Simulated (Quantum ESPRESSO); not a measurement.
## MnSb: orders under volume

How does volume change the magnetic state of MnSb?

Program: Quantum ESPRESSO 7.5. Level of theory: PBEsol; plane waves with GBRV 1.5 PBEsol potentials, no spin-orbit coupling. Results are calculated unless marked as measured.

Report form: the programs' logs are mostly left out.

### Step 1. The starting structure

The structure is hexagonal, space group P6_3/mmc (No. 194). Conventional cell: a = 4.128 Å, b = 4.128 Å, c = 5.789 Å, α = 90.00°, β = 90.00°, γ = 120.00°. Nearest to Mn lie 6 Sb at 2.79 Å and 2 Mn at 2.89 Å. Nearest to Sb lie 6 Mn at 2.79 Å. Farther neighbours are not listed.

The lattice constants were typed from memory of published values and not checked against a source.

### Step 2. Volume 0.88, ferro ++

All lengths scale alike; the factor is that of the volume. Atoms keep their fractional places. Seeded atoms are those given a starting moment.

pw.in

```
&CONTROL
  calculation = 'scf'
  prefix = 'pwscf'
  outdir = './tmp'
  pseudo_dir = './pseudo'
  disk_io = 'nowf'
  tprnfor = .true.
  tstress = .true.
/
&SYSTEM
  ibrav = 0
  celldm(1) = 8
  nat = 4
  ntyp = 2
  ecutwfc = 40
  ecutrho = 280
  nbnd = 43
  occupations = 'smearing'
  smearing = 'fd'
  degauss = 0.00367493
  nspin = 2
  starting_magnetization(1) = 0.2333
  starting_magnetization(2) = 0
/
&ELECTRONS
  conv_thr = 8d-09
  electron_maxstep = 150
  mixing_beta = 0.3
/
ATOMIC_SPECIES
Mn     54.9380 mn_pbesol_v1.5.uspp.F.UPF
Sb    121.7600 sb_pbesol_v1.4.uspp.F.UPF
CELL_PARAMETERS alat
   0.9344214358834    0.0000000000000    0.0000000000000
  -0.4672107179429    0.8092327314616    0.0000000000000
   0.0000000000000    0.0000000000000    1.3104083557008
ATOMIC_POSITIONS crystal
Mn      0.0000000000    0.0000000000    0.0000000000
Mn      0.0000000000    0.0000000000    0.5000000000
Sb      0.3333333300    0.6666666700    0.2500000000
Sb      0.6666666700    0.3333333300    0.7500000000
K_POINTS automatic
8 8 8 0 0 0
```

Run with:

```sh
$ OMP_NUM_THREADS=1 mpirun -n 4 pw.x -nk 4 -in pw.in > pw.out
```

The job ended after 78 s (4 MPI ranks of Intel Xeon at 2.70GHz, shared host; peak memory 0.58 GiB; 5.1 min of CPU time).

Spin moment in the atom's sphere by atom:

| atom | spin moment in the atom's sphere (μB) |
| --- | --- |
| Mn1 | 2.93 |
| Mn2 | 2.93 |
| Sb3 | -0.09 |
| Sb4 | -0.09 |

Read from the output:

- smearing term TS: 0.02131 eV
- pressure: 0.5834 GPa
- magnetization: 5.796 μB
- absolute magnetization: 6.496 μB
- final state: ferromagnetic

### Step 3. Volume 0.88, antiferro +-

Edit pw.in of step 2 so:

```diff
@@ -13,6 +13,6 @@
   nat = 4
-  ntyp = 2
+  ntyp = 3
   ecutwfc = 40
   ecutrho = 280
-  nbnd = 43
+  nbnd = 39
   occupations = 'smearing'
@@ -22,3 +22,4 @@
   starting_magnetization(1) = 0.2333
-  starting_magnetization(2) = 0
+  starting_magnetization(2) = -0.2333
+  starting_magnetization(3) = 0
 /
@@ -30,3 +31,4 @@
 ATOMIC_SPECIES
-Mn     54.9380 mn_pbesol_v1.5.uspp.F.UPF
+Mn1    54.9380 mn_pbesol_v1.5.uspp.F.UPF
+Mn2    54.9380 mn_pbesol_v1.5.uspp.F.UPF
 Sb    121.7600 sb_pbesol_v1.4.uspp.F.UPF
@@ -37,4 +39,4 @@
 ATOMIC_POSITIONS crystal
-Mn      0.0000000000    0.0000000000    0.0000000000
-Mn      0.0000000000    0.0000000000    0.5000000000
+Mn1     0.0000000000    0.0000000000    0.0000000000
+Mn2     0.0000000000    0.0000000000    0.5000000000
 Sb      0.3333333300    0.6666666700    0.2500000000
```

It took 80 s on 4 MPI ranks; peak memory 0.61 GiB.

Spin moment in the atom's sphere by atom:

| atom | spin moment in the atom's sphere (μB) |
| --- | --- |
| Mn1 | 2.83 |
| Mn2 | -2.83 |
| Sb3 | 0.00 |
| Sb4 | 0.00 |

Read from the output:

| Item | Value |
| --- | --- |
| smearing term TS | 0.03852 eV |
| pressure | 0.3078 GPa |
| magnetization | 0 μB |
| absolute magnetization | 6.202 μB |
| final state | antiferromagnetic |

### Step 4. Volume 0.88, no spin polarisation

Edit pw.in of step 3 so:

```diff
@@ -13,3 +13,3 @@
   nat = 4
-  ntyp = 3
+  ntyp = 2
   ecutwfc = 40
@@ -20,6 +20,2 @@
   degauss = 0.00367493
-  nspin = 2
-  starting_magnetization(1) = 0.2333
-  starting_magnetization(2) = -0.2333
-  starting_magnetization(3) = 0
 /
@@ -31,4 +27,3 @@
 ATOMIC_SPECIES
-Mn1    54.9380 mn_pbesol_v1.5.uspp.F.UPF
-Mn2    54.9380 mn_pbesol_v1.5.uspp.F.UPF
+Mn     54.9380 mn_pbesol_v1.5.uspp.F.UPF
 Sb    121.7600 sb_pbesol_v1.4.uspp.F.UPF
@@ -39,4 +34,4 @@
 ATOMIC_POSITIONS crystal
-Mn1     0.0000000000    0.0000000000    0.0000000000
-Mn2     0.0000000000    0.0000000000    0.5000000000
+Mn      0.0000000000    0.0000000000    0.0000000000
+Mn      0.0000000000    0.0000000000    0.5000000000
 Sb      0.3333333300    0.6666666700    0.2500000000
```

The job ended after 41 s (4 MPI ranks; peak memory 0.46 GiB; 2.7 min of CPU time).

This step gave:

```yaml
smearing_term_ts: 0.07721 eV
pressure: -11.60 GPa
final_state: non-magnetic (no spin polarisation)
```

### Step 5. Volume 1.12, ferro ++

Edit pw.in of step 4 so:

```diff
@@ -16,3 +16,3 @@
   ecutrho = 280
-  nbnd = 39
+  nbnd = 43
   occupations = 'smearing'
@@ -20,2 +20,5 @@
   degauss = 0.00367493
+  nspin = 2
+  starting_magnetization(1) = 0.2333
+  starting_magnetization(2) = 0
 /
@@ -30,5 +33,5 @@
 CELL_PARAMETERS alat
-   0.9344214358834    0.0000000000000    0.0000000000000
-  -0.4672107179429    0.8092327314616    0.0000000000000
-   0.0000000000000    0.0000000000000    1.3104083557008
+   1.0126388292437    0.0000000000000    0.0000000000000
+  -0.5063194146207    0.8769709836533    0.0000000000000
+   0.0000000000000    0.0000000000000    1.4200983969201
 ATOMIC_POSITIONS crystal
```

The job ended after 81 s (4 MPI ranks; peak memory 0.63 GiB; 5.4 min of CPU time).

This step gave:

```
smearing term TS       : 0.01778 eV
pressure               : -9.884 GPa
magnetization          : 7.306 μB
absolute magnetization : 8.275 μB
final state            : ferromagnetic
largest moment         : 3.761 μB
```

### Step 6. The series

The runs not shown differ from these in the moved quantity alone.

States, by row:

| volume | ferro ++ | antiferro +- | no spin polarisation |
| --- | --- | --- | --- |
| 0.88 | ferromagnetic | antiferromagnetic | non-magnetic |
| 0.91 | ferromagnetic | antiferromagnetic | non-magnetic |
| 0.94 | ferromagnetic | antiferromagnetic | non-magnetic |
| 0.97 | ferromagnetic | antiferromagnetic | non-magnetic |
| 1 | ferromagnetic | antiferromagnetic | non-magnetic |
| 1.03 | ferromagnetic | antiferromagnetic | non-magnetic |
| 1.06 | ferromagnetic | antiferromagnetic | non-magnetic |
| 1.09 | ferromagnetic | antiferromagnetic | non-magnetic |
| 1.12 | ferromagnetic | antiferromagnetic | non-magnetic |

Largest site moment against volume:

| volume (factor) | ferro ++ (μB) | antiferro +- (μB) |
| --- | --- | --- |
| 0.8800 | 2.93 | 2.83 |
| 0.9100 | 3.07 | 3.00 |
| 0.9400 | 3.22 | 3.14 |
| 0.9700 | 3.33 | 3.26 |
| 1.0000 | 3.42 | 3.37 |
| 1.0300 | 3.51 | 3.47 |
| 1.0600 | 3.60 | 3.56 |
| 1.0900 | 3.69 | 3.65 |
| 1.1200 | 3.76 | 3.72 |

Energy less that of the parallel start against volume; values in meV a seeded atom:

| volume (factor) | antiferro +- | no spin polarisation |
| --- | --- | --- |
| 0.8800 | 101 | 567 |
| 0.9100 | 103 | 666 |
| 0.9400 | 106 | 769 |
| 0.9700 | 110 | 875 |
| 1.0000 | 113 | 981 |
| 1.0300 | 115 | 1086 |
| 1.0600 | 118 | 1189 |
| 1.0900 | 121 | 1292 |
| 1.1200 | 124 | 1393 |

The energy over the lowest by volume; values in meV an atom:

| volume (factor) | ferro ++ | antiferro +- | no spin polarisation |
| --- | --- | --- | --- |
| 0.8800 | 0 | 50.5 | 284 |
| 0.9100 | 2.47 | 53.9 | 335 |
| 0.9400 | 12.6 | 65.4 | 397 |
| 0.9700 | 28.9 | 83.7 | 466 |
| 1.0000 | 51.5 | 108 | 542 |
| 1.0300 | 79.3 | 137 | 622 |
| 1.0600 | 111 | 170 | 706 |
| 1.0900 | 147 | 207 | 793 |
| 1.1200 | 185 | 246 | 881 |

### Step 7. Outcome

- moment, parallel start: 2.93 to 3.76 μB
- states met from these starts: antiferromagnetic and ferromagnetic

**Reading.** The moment of the parallel start goes from 2.93 μB at 0.88 to 3.76 μB at 1.12. The net moment of the cell goes from 5.80 to 7.31 μB. The radius of the spheres follows the nearest distance, so part of the change of the site moments is the spheres'. The largest moment of the start antiferro +- lies between 2.83 and 3.72 μB. The start antiferro +- lies over the parallel one at every finished point, by 101 to 124 meV a seeded atom.

[Logs and program files are shortened in this print: banners, set-up blocks, solver, clock and traceback lines can be left out without a mark of their own.]

[Logs are printed without paths, hosts, clocks, repeated set-up lines and the standing remarks that a program may print on its own settings, such as how far it seeks lower states.]

[Hosts, paths, dates, database ids (printed as entryN), source tags and the programs' standing remarks are cut or masked in the printed files.]

[Where a cell is said to come from a database of computed structures, the database is the Materials Project.]
